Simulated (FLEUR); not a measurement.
# free-standing triangular Fe monolayer, spacing 2.671 A: a ladder in the k mesh, part 2 of 3

Two starts of free-standing triangular Fe monolayer, spacing 2.671 A are run at each rung of the k mesh. Which rung is enough?

FLEUR MaX-R8.1; PBE; all-electron FLAPW film, Dirac cores, scalar-relativistic bands.

So far, largest spin moment in the muffin-tin sphere (μB): step 3 (rung 1 (mesh 4×2×1), start antiferro q=(0,1/2,0) +-) 2.73; step 4 (rung 2 (mesh 6×6×1), start ferro +) 3.05; step 5 (rung 2 (mesh 6×3×1), start antiferro q=(0,1/2,0) +-) 2.99.

## 6. Rung 3 (mesh 8×8×1), start ferro +

The k list default-1 (kpts.xml, not shown) is a Γ-centred 8×8×1 mesh.

inp.xml reads:

```
<?xml version="1.0" encoding="UTF-8" standalone="no"?>
<fleurInput fleurInputVersion="0.39">
   <comment>
      Fe
   </comment>
   <calculationSetup>
      <cutoffs Kmax="3.6" Gmax="10.8" GmaxXC="10.8" numbands="0"/>
      <scfLoop itmax="120" minDistance="0.00002" maxIterBroyd="15" imix="Anderson" alpha="0.03" precondParam="0.0" spinf="2.0" sdNocoIR="T"/>
      <coreElectrons ctail="T" frcor="F" kcrel="0" coretail_lmax="0"/>
      <xcFunctional name="pbe" relativisticCorrections="F"/>
      <magnetism jspins="2"/>
      <soc l_soc="F" theta="0.0" phi="0.0" spav="F"/>
      <expertModes spex="0" secvar="F"/>
      <geometryOptimization l_f="F" forcealpha="1.0" forcemix="BFGS" epsdisp="0.00001" epsforce="0.00001"/>
      <ldaU l_linMix="F" mixParam="0.05" spinf="1.0"/>
   </calculationSetup>
   <cell>
      <bzIntegration valenceElectrons="16.0" mode="hist" fermiSmearingEnergy="0.00110248">
         <kPointListSelection listName="default-1"/>
         <xi:include xmlns:xi="http://www.w3.org/2001/XInclude" href="kpts.xml"> </xi:include>
      </bzIntegration>
      <xi:include xmlns:xi="http://www.w3.org/2001/XInclude" href="sym.xml"> </xi:include>
      <filmLattice scale="1.0" dVac="5.6" dTilda="8.1">
         <bravaisMatrixFilm>
            <row-1>    5.0474586386396352    -0.0000000370953238</row-1>
            <row-2>   -2.5237292871944734     4.3712274241576603</row-2>
         </bravaisMatrixFilm>
         <vacuumEnergyParameters vacuum="1" spinUp="-.25" spinDown="-.25"/>
      </filmLattice>
   </cell>
   <atomSpecies>
      <species name="Iron (Fe) 2.800" element="Fe" atomicNumber="26">
         <mtSphere radius="2.4" gridPoints="793" logIncrement="0.015"/>
         <atomicCutoffs lmax="10" lnonsphr="8"/>
         <electronConfig flipSpins="F">
            <coreConfig>(1s1/2) (2s1/2) (2p1/2) (2p3/2)</coreConfig>
            <valenceConfig>(3s1/2) (3p1/2) (3p3/2) (4s1/2) (3d3/2) (3d5/2)</valenceConfig>
            <stateOccupation state="(3d3/2)" spinUp="1.4" spinDown="1.0"/>
            <stateOccupation state="(3d5/2)" spinUp="3.0" spinDown="0.6"/>
         </electronConfig>
         <energyParameters s="4" p="4" d="3" f="4"/>
         <lo type="SCLO" l="0" n="3" eDeriv="0"/>
         <lo type="SCLO" l="1" n="3" eDeriv="0"/>
      </species>
   </atomSpecies>
   <atomGroups>
      <atomGroup species="Iron (Fe) 2.800">
         <filmPos label="                   1">.0000000000 .0000000000 .0000000000</filmPos>
         <force calculate="T" relaxXYZ="TTT"/>
      </atomGroup>
   </atomGroups>
   <output dos="F" band="F" slice="F">
      <bandDOS minEnergy="-.5*Htr" maxEnergy="0.5*Htr" sigma="0.015" storeEVData="T"/>
      <plotting iplot="0" polar="F">
         <plot TwoD="T" vec1="  1.0  0.0  0.0" vec2="  0.0  1.0  0.0" vec3="  0.0  0.0  1.0" zero="  0.0  0.0 -0.5" file="plot"/>
      </plotting>
      <moessbauerParams electricFieldGradient="F" isomerShift="F" coreHyperfine="F" valenceHyperfine="F"/>
   </output>
</fleurInput>
```

crystal.txt reads:

```
Fe
&input film=T cartesian=F /
2.67100008458  -0.00000001963  0.00000000000
-1.33550002529  2.31315393657  0.00000000000
0.00000000000  0.00000000000  1.00000000000
1.8897261246
1.0 1.0 1.0

1
26 0.00000000000  0.00000000000  0.00000000000 : 2.800

&kpt div1=8 div2=8 div3=1 gamma=T /
```

Started as:

```console
OMP_NUM_THREADS=1 inpgen -f crystal.txt > inpgen.log  # inp.xml is then edited as shown
OMP_NUM_THREADS=1 mpirun -n 2 fleur_MPI > fleur.log
```

Output:

```text
[banner, memory and clock lines left out]
Welcome to FLEUR        (www.flapw.de)
      MaX-Release 8.1          (www.max-centre.eu)

 ========== k-point set info ==========
 Selected k-point list: default-1
 k-point list type: mesh
 8 x 8 x 1
 Number of k points: 10

 [... set-up left out ...]
 Iteration:     1   Distance:      14.20750574 me/bohr^3
 Iteration:     2   Distance:      13.72317879 me/bohr^3
 Iteration:     3   Distance:       9.11242586 me/bohr^3
 Iteration:     4   Distance:       9.09277478 me/bohr^3
 Iteration:     5   Distance:       6.41156547 me/bohr^3
[...]
<sumOfEigenvalues value="     -748.6536726939">
               <coreElectrons value="-727.4727429618"/>
               <valenceElectrons value="-21.1809297320"/>
            </sumOfEigenvalues>
         [... left out ...]
            <freeEnergy value="-1272.7394499925"/>
            <extrapolationTo0K value="-1272.7393830977"/>
         </totalEnergy>
         <densityConvergence units="me/bohr^3">
            <chargeDensity spin="1" distance="0.0000024346"/>
            <chargeDensity spin="2" distance="0.0000056448"/>
            <overallChargeDensity distance="0.0000054526"/>
            <spinDensity distance="0.0000067713"/>
         </densityConvergence>
      </iteration>
```

Run time: 23 s. Hardware: 2 MPI ranks of Arm Neoverse N1, shared host; peak memory 0.12 GiB.

This step gave:

* free energy: -34633.0048 eV
* program's band gap on this mesh (in a metal only a level spacing): 0.08592 eV
* magnetization: 3.157 μB
* final state: ferromagnetic
* largest moment: 3.103 μB

The largest moment moves by +0.05 μB from rung 2, at 0.84 times its CPU time.

## 7. Rung 3 (mesh 8×4×1), start antiferro q=(0,1/2,0) +-

The k list default-1 (kpts.xml, not shown) is a Γ-centred 8×4×1 mesh.

Edit inp.xml of step 6 so:

```diff
@@ -17,3 +17,3 @@
    <cell>
-      <bzIntegration valenceElectrons="16.0" mode="hist" fermiSmearingEnergy="0.00110248">
+      <bzIntegration valenceElectrons="32.0" mode="hist" fermiSmearingEnergy="0.00110248">
          <kPointListSelection listName="default-1"/>
@@ -24,4 +24,4 @@
          <bravaisMatrixFilm>
-            <row-1>    5.0474586386396352    -0.0000000370953238</row-1>
-            <row-2>   -2.5237292871944734     4.3712274241576603</row-2>
+            <row-1>    5.0474584788065995     0.0000000000000000</row-1>
+            <row-2>   -5.0474584788065995     8.7424550880459755</row-2>
          </bravaisMatrixFilm>
@@ -44,2 +44,15 @@
       </species>
+      <species name="Iron (Fe) -2.800" element="Fe" atomicNumber="26">
+         <mtSphere radius="2.4" gridPoints="793" logIncrement="0.015"/>
+         <atomicCutoffs lmax="10" lnonsphr="8"/>
+         <electronConfig flipSpins="F">
+            <coreConfig>(1s1/2) (2s1/2) (2p1/2) (2p3/2)</coreConfig>
+            <valenceConfig>(3s1/2) (3p1/2) (3p3/2) (4s1/2) (3d3/2) (3d5/2)</valenceConfig>
+            <stateOccupation state="(3d3/2)" spinUp="1.0" spinDown="1.4"/>
+            <stateOccupation state="(3d5/2)" spinUp="0.6" spinDown="3.0"/>
+         </electronConfig>
+         <energyParameters s="4" p="4" d="3" f="4"/>
+         <lo type="SCLO" l="0" n="3" eDeriv="0"/>
+         <lo type="SCLO" l="1" n="3" eDeriv="0"/>
+      </species>
    </atomSpecies>
@@ -48,2 +61,6 @@
          <filmPos label="                   1">.0000000000 .0000000000 .0000000000</filmPos>
+         <force calculate="T" relaxXYZ="TTT"/>
+      </atomGroup>
+      <atomGroup species="Iron (Fe) -2.800">
+         <filmPos label="                   2">.0000000000 1.000/2.000 .0000000000</filmPos>
          <force calculate="T" relaxXYZ="TTT"/>
```

crystal.txt reads:

```
Fe
&input film=T cartesian=F /
2.67100000000  0.00000000000  0.00000000000
-2.67100000000  4.62630800000  0.00000000000
0.00000000000  0.00000000000  1.00000000000
1.8897261246
1.0 1.0 1.0

2
26 0.00000000000  0.00000000000  0.00000000000 : 2.800
26 0.00000000000  0.50000000000  0.00000000000 : -2.800

&kpt div1=8 div2=4 div3=1 gamma=T /
```

Output:

```text
[banner, memory and clock lines left out]
Welcome to FLEUR        (www.flapw.de)
      MaX-Release 8.1          (www.max-centre.eu)

 ========== k-point set info ==========
 Selected k-point list: default-1
 k-point list type: mesh
 8 x 4 x 1
 Number of k points: 18

 [... set-up left out ...]
 Iteration:     1   Distance:      14.28444582 me/bohr^3
 Iteration:     2   Distance:      13.08942500 me/bohr^3
 Iteration:     3   Distance:       9.60418610 me/bohr^3
 Iteration:     4   Distance:       9.29419526 me/bohr^3
 Iteration:     5   Distance:       5.04230884 me/bohr^3
[...]
<sumOfEigenvalues value="    -1497.9583187420">
               <coreElectrons value="-1455.2402559716"/>
               <valenceElectrons value="-42.7180627704"/>
            </sumOfEigenvalues>
         [... left out ...]
            <freeEnergy value="-2545.4631542066"/>
            <extrapolationTo0K value="-2545.4628617317"/>
         </totalEnergy>
         <densityConvergence units="me/bohr^3">
            <chargeDensity spin="1" distance="0.0000095823"/>
            <chargeDensity spin="2" distance="0.0000097365"/>
            <overallChargeDensity distance="0.0000125785"/>
            <spinDensity distance="0.0000146636"/>
         </densityConvergence>
      </iteration>
```

Elapsed: 1.8 min, on 2 MPI ranks; peak memory 0.29 GiB.

Read from the output:

```yaml
free_energy: -69265.5811 eV
program_s_band_gap_on_this_mesh_in_a_metal_only_a_level_spacing: 0.002391 eV
magnetization: 0 μB
final_state: antiferromagnetic
largest_moment: 2.954 μB
```

This start lies +214.2 meV a seeded atom from the first, a change of +58.1 meV since rung 2; its largest moment is 2.95 μB.

## 8. Rung 4 (mesh 10×10×1), start ferro +

The k list default-1 (kpts.xml, not shown) is a Γ-centred 10×10×1 mesh.

Edit inp.xml of step 7 so:

```diff
@@ -17,3 +17,3 @@
    <cell>
-      <bzIntegration valenceElectrons="32.0" mode="hist" fermiSmearingEnergy="0.00110248">
+      <bzIntegration valenceElectrons="16.0" mode="hist" fermiSmearingEnergy="0.00110248">
          <kPointListSelection listName="default-1"/>
@@ -24,4 +24,4 @@
          <bravaisMatrixFilm>
-            <row-1>    5.0474584788065995     0.0000000000000000</row-1>
-            <row-2>   -5.0474584788065995     8.7424550880459755</row-2>
+            <row-1>    5.0474586386396352    -0.0000000370953238</row-1>
+            <row-2>   -2.5237292871944734     4.3712274241576603</row-2>
          </bravaisMatrixFilm>
@@ -44,15 +44,2 @@
       </species>
-      <species name="Iron (Fe) -2.800" element="Fe" atomicNumber="26">
-         <mtSphere radius="2.4" gridPoints="793" logIncrement="0.015"/>
-         <atomicCutoffs lmax="10" lnonsphr="8"/>
-         <electronConfig flipSpins="F">
-            <coreConfig>(1s1/2) (2s1/2) (2p1/2) (2p3/2)</coreConfig>
-            <valenceConfig>(3s1/2) (3p1/2) (3p3/2) (4s1/2) (3d3/2) (3d5/2)</valenceConfig>
-            <stateOccupation state="(3d3/2)" spinUp="1.0" spinDown="1.4"/>
-            <stateOccupation state="(3d5/2)" spinUp="0.6" spinDown="3.0"/>
-         </electronConfig>
-         <energyParameters s="4" p="4" d="3" f="4"/>
-         <lo type="SCLO" l="0" n="3" eDeriv="0"/>
-         <lo type="SCLO" l="1" n="3" eDeriv="0"/>
-      </species>
    </atomSpecies>
@@ -61,6 +48,2 @@
          <filmPos label="                   1">.0000000000 .0000000000 .0000000000</filmPos>
-         <force calculate="T" relaxXYZ="TTT"/>
-      </atomGroup>
-      <atomGroup species="Iron (Fe) -2.800">
-         <filmPos label="                   2">.0000000000 1.000/2.000 .0000000000</filmPos>
          <force calculate="T" relaxXYZ="TTT"/>
```

crystal.txt reads:

```
Fe
&input film=T cartesian=F /
2.67100008458  -0.00000001963  0.00000000000
-1.33550002529  2.31315393657  0.00000000000
0.00000000000  0.00000000000  1.00000000000
1.8897261246
1.0 1.0 1.0

1
26 0.00000000000  0.00000000000  0.00000000000 : 2.800

&kpt div1=10 div2=10 div3=1 gamma=T /
```

Output:

```text
[banner, memory and clock lines left out]
Welcome to FLEUR        (www.flapw.de)
      MaX-Release 8.1          (www.max-centre.eu)

 ========== k-point set info ==========
 Selected k-point list: default-1
 k-point list type: mesh
 10 x 10 x 1
 Number of k points: 14

 [... set-up left out ...]
 Iteration:     1   Distance:      13.42222532 me/bohr^3
 Iteration:     2   Distance:      13.19879596 me/bohr^3
 Iteration:     3   Distance:      10.83442194 me/bohr^3
 Iteration:     4   Distance:       8.96649369 me/bohr^3
 Iteration:     5   Distance:       4.91028355 me/bohr^3
[...]
<sumOfEigenvalues value="     -748.7031230533">
               <coreElectrons value="-727.4917534475"/>
               <valenceElectrons value="-21.2113696057"/>
            </sumOfEigenvalues>
         [... left out ...]
            <freeEnergy value="-1272.7379195349"/>
            <extrapolationTo0K value="-1272.7378146331"/>
         </totalEnergy>
         <densityConvergence units="me/bohr^3">
            <chargeDensity spin="1" distance="0.0000023496"/>
            <chargeDensity spin="2" distance="0.0000031031"/>
            <overallChargeDensity distance="0.0000038475"/>
            <spinDensity distance="0.0000039366"/>
         </densityConvergence>
      </iteration>
```

It took 26 s on 2 MPI ranks; peak memory 0.1 GiB.

Read from the output:

```yaml
free_energy: -34632.9631 eV
program_s_band_gap_on_this_mesh_in_a_metal_only_a_level_spacing: 0.04404 eV
magnetization: 3.104 μB
final_state: ferromagnetic
largest_moment: 3.100 μB
```

The largest moment is that of rung 3, at 1.1 times its CPU time.

## 9. Rung 4 (mesh 10×5×1), start antiferro q=(0,1/2,0) +-

The k list default-1 (kpts.xml, not shown) is a Γ-centred 10×5×1 mesh.

Edit inp.xml of step 8 so:

```diff
@@ -17,3 +17,3 @@
    <cell>
-      <bzIntegration valenceElectrons="16.0" mode="hist" fermiSmearingEnergy="0.00110248">
+      <bzIntegration valenceElectrons="32.0" mode="hist" fermiSmearingEnergy="0.00110248">
          <kPointListSelection listName="default-1"/>
@@ -24,4 +24,4 @@
          <bravaisMatrixFilm>
-            <row-1>    5.0474586386396352    -0.0000000370953238</row-1>
-            <row-2>   -2.5237292871944734     4.3712274241576603</row-2>
+            <row-1>    5.0474584788065995     0.0000000000000000</row-1>
+            <row-2>   -5.0474584788065995     8.7424550880459755</row-2>
          </bravaisMatrixFilm>
@@ -44,2 +44,15 @@
       </species>
+      <species name="Iron (Fe) -2.800" element="Fe" atomicNumber="26">
+         <mtSphere radius="2.4" gridPoints="793" logIncrement="0.015"/>
+         <atomicCutoffs lmax="10" lnonsphr="8"/>
+         <electronConfig flipSpins="F">
+            <coreConfig>(1s1/2) (2s1/2) (2p1/2) (2p3/2)</coreConfig>
+            <valenceConfig>(3s1/2) (3p1/2) (3p3/2) (4s1/2) (3d3/2) (3d5/2)</valenceConfig>
+            <stateOccupation state="(3d3/2)" spinUp="1.0" spinDown="1.4"/>
+            <stateOccupation state="(3d5/2)" spinUp="0.6" spinDown="3.0"/>
+         </electronConfig>
+         <energyParameters s="4" p="4" d="3" f="4"/>
+         <lo type="SCLO" l="0" n="3" eDeriv="0"/>
+         <lo type="SCLO" l="1" n="3" eDeriv="0"/>
+      </species>
    </atomSpecies>
@@ -48,2 +61,6 @@
          <filmPos label="                   1">.0000000000 .0000000000 .0000000000</filmPos>
+         <force calculate="T" relaxXYZ="TTT"/>
+      </atomGroup>
+      <atomGroup species="Iron (Fe) -2.800">
+         <filmPos label="                   2">.0000000000 1.000/2.000 .0000000000</filmPos>
          <force calculate="T" relaxXYZ="TTT"/>
```

crystal.txt reads:

```
Fe
&input film=T cartesian=F /
2.67100000000  0.00000000000  0.00000000000
-2.67100000000  4.62630800000  0.00000000000
0.00000000000  0.00000000000  1.00000000000
1.8897261246
1.0 1.0 1.0

2
26 0.00000000000  0.00000000000  0.00000000000 : 2.800
26 0.00000000000  0.50000000000  0.00000000000 : -2.800

&kpt div1=10 div2=5 div3=1 gamma=T /
```

Output:

```text
[banner, memory and clock lines left out]
Welcome to FLEUR        (www.flapw.de)
      MaX-Release 8.1          (www.max-centre.eu)

 ========== k-point set info ==========
 Selected k-point list: default-1
 k-point list type: mesh
 10 x 5 x 1
 Number of k points: 26

 [... set-up left out ...]
 Iteration:     1   Distance:      14.62613439 me/bohr^3
 Iteration:     2   Distance:      13.20689030 me/bohr^3
 Iteration:     3   Distance:       9.01534531 me/bohr^3
 Iteration:     4   Distance:       8.69974052 me/bohr^3
 Iteration:     5   Distance:       4.94712534 me/bohr^3
[...]
<sumOfEigenvalues value="    -1497.9494865302">
               <coreElectrons value="-1455.2368508535"/>
               <valenceElectrons value="-42.7126356767"/>
            </sumOfEigenvalues>
         [... left out ...]
            <freeEnergy value="-2545.4648467198"/>
            <extrapolationTo0K value="-2545.4646460362"/>
         </totalEnergy>
         <densityConvergence units="me/bohr^3">
            <chargeDensity spin="1" distance="0.0000104375"/>
            <chargeDensity spin="2" distance="0.0000104415"/>
            <overallChargeDensity distance="0.0000096977"/>
            <spinDensity distance="0.0000184903"/>
         </densityConvergence>
      </iteration>
```

Wall time 1.7 min (2 MPI ranks); peak memory 0.3 GiB.

Numbers from this step:

- free energy: -69265.6271 eV
- program's band gap on this mesh (in a metal only a level spacing): 3.97e-7 eV
- magnetization: 0 μB
- final state: antiferromagnetic
- largest moment: 2.957 μB

This start lies +149.6 meV a seeded atom from the first, a change of -64.7 meV since rung 3; its largest moment is 2.96 μB.

## 10. Rung 5 (mesh 16×16×1), start ferro +

The k list default-1 (kpts.xml, not shown) is a Γ-centred 16×16×1 mesh.

Edit inp.xml of step 9 so:

```diff
@@ -17,3 +17,3 @@
    <cell>
-      <bzIntegration valenceElectrons="32.0" mode="hist" fermiSmearingEnergy="0.00110248">
+      <bzIntegration valenceElectrons="16.0" mode="hist" fermiSmearingEnergy="0.00110248">
          <kPointListSelection listName="default-1"/>
@@ -24,4 +24,4 @@
          <bravaisMatrixFilm>
-            <row-1>    5.0474584788065995     0.0000000000000000</row-1>
-            <row-2>   -5.0474584788065995     8.7424550880459755</row-2>
+            <row-1>    5.0474586386396352    -0.0000000370953238</row-1>
+            <row-2>   -2.5237292871944734     4.3712274241576603</row-2>
          </bravaisMatrixFilm>
@@ -44,15 +44,2 @@
       </species>
-      <species name="Iron (Fe) -2.800" element="Fe" atomicNumber="26">
-         <mtSphere radius="2.4" gridPoints="793" logIncrement="0.015"/>
-         <atomicCutoffs lmax="10" lnonsphr="8"/>
-         <electronConfig flipSpins="F">
-            <coreConfig>(1s1/2) (2s1/2) (2p1/2) (2p3/2)</coreConfig>
-            <valenceConfig>(3s1/2) (3p1/2) (3p3/2) (4s1/2) (3d3/2) (3d5/2)</valenceConfig>
-            <stateOccupation state="(3d3/2)" spinUp="1.0" spinDown="1.4"/>
-            <stateOccupation state="(3d5/2)" spinUp="0.6" spinDown="3.0"/>
-         </electronConfig>
-         <energyParameters s="4" p="4" d="3" f="4"/>
-         <lo type="SCLO" l="0" n="3" eDeriv="0"/>
-         <lo type="SCLO" l="1" n="3" eDeriv="0"/>
-      </species>
    </atomSpecies>
@@ -61,6 +48,2 @@
          <filmPos label="                   1">.0000000000 .0000000000 .0000000000</filmPos>
-         <force calculate="T" relaxXYZ="TTT"/>
-      </atomGroup>
-      <atomGroup species="Iron (Fe) -2.800">
-         <filmPos label="                   2">.0000000000 1.000/2.000 .0000000000</filmPos>
          <force calculate="T" relaxXYZ="TTT"/>
```

crystal.txt reads:

```
Fe
&input film=T cartesian=F /
2.67100008458  -0.00000001963  0.00000000000
-1.33550002529  2.31315393657  0.00000000000
0.00000000000  0.00000000000  1.00000000000
1.8897261246
1.0 1.0 1.0

1
26 0.00000000000  0.00000000000  0.00000000000 : 2.800

&kpt div1=16 div2=16 div3=1 gamma=T /
```

Output:

```text
[banner, memory and clock lines left out]
Welcome to FLEUR        (www.flapw.de)
      MaX-Release 8.1          (www.max-centre.eu)

 ========== k-point set info ==========
 Selected k-point list: default-1
 k-point list type: mesh
 16 x 16 x 1
 Number of k points: 30

 [... set-up left out ...]
 Iteration:     1   Distance:      13.50658591 me/bohr^3
 Iteration:     2   Distance:      12.76670609 me/bohr^3
 Iteration:     3   Distance:       8.58564944 me/bohr^3
 Iteration:     4   Distance:       8.26817108 me/bohr^3
 Iteration:     5   Distance:       5.58766061 me/bohr^3
[...]
<sumOfEigenvalues value="     -748.6843035644">
               <coreElectrons value="-727.4867269619"/>
               <valenceElectrons value="-21.1975766025"/>
            </sumOfEigenvalues>
         [... left out ...]
            <freeEnergy value="-1272.7386201338"/>
            <extrapolationTo0K value="-1272.7385199581"/>
         </totalEnergy>
         <densityConvergence units="me/bohr^3">
            <chargeDensity spin="1" distance="0.0000025856"/>
            <chargeDensity spin="2" distance="0.0000087881"/>
            <overallChargeDensity distance="0.0000074765"/>
            <spinDensity distance="0.0000105799"/>
         </densityConvergence>
      </iteration>
```

Wall time 32 s (2 MPI ranks); peak memory 0.13 GiB.

Numbers from this step:

```
free energy                                                       : -34632.9822 eV
program's band gap on this mesh (in a metal only a level spacing) : 1.67e-4 eV
magnetization                                                     : 2.992 μB
final state                                                       : ferromagnetic
largest moment                                                    : 3.003 μB
```

The largest moment moves by -0.10 μB from rung 4, at 1.2 times its CPU time.

(Continued in part 3 of 3.)

[Logs and program files are shortened in this print: banners, set-up blocks, solver, clock and traceback lines can be left out without a mark of their own.]

[Logs are printed without paths, hosts, clocks, repeated set-up lines and the standing remarks that a program may print on its own settings, such as how far it seeks lower states.]

[Hosts, paths, dates, database ids (printed as entryN), source tags and the programs' standing remarks are cut or masked in the printed files.]

[Where a cell is said to come from a database of computed structures, the database is the Materials Project.]
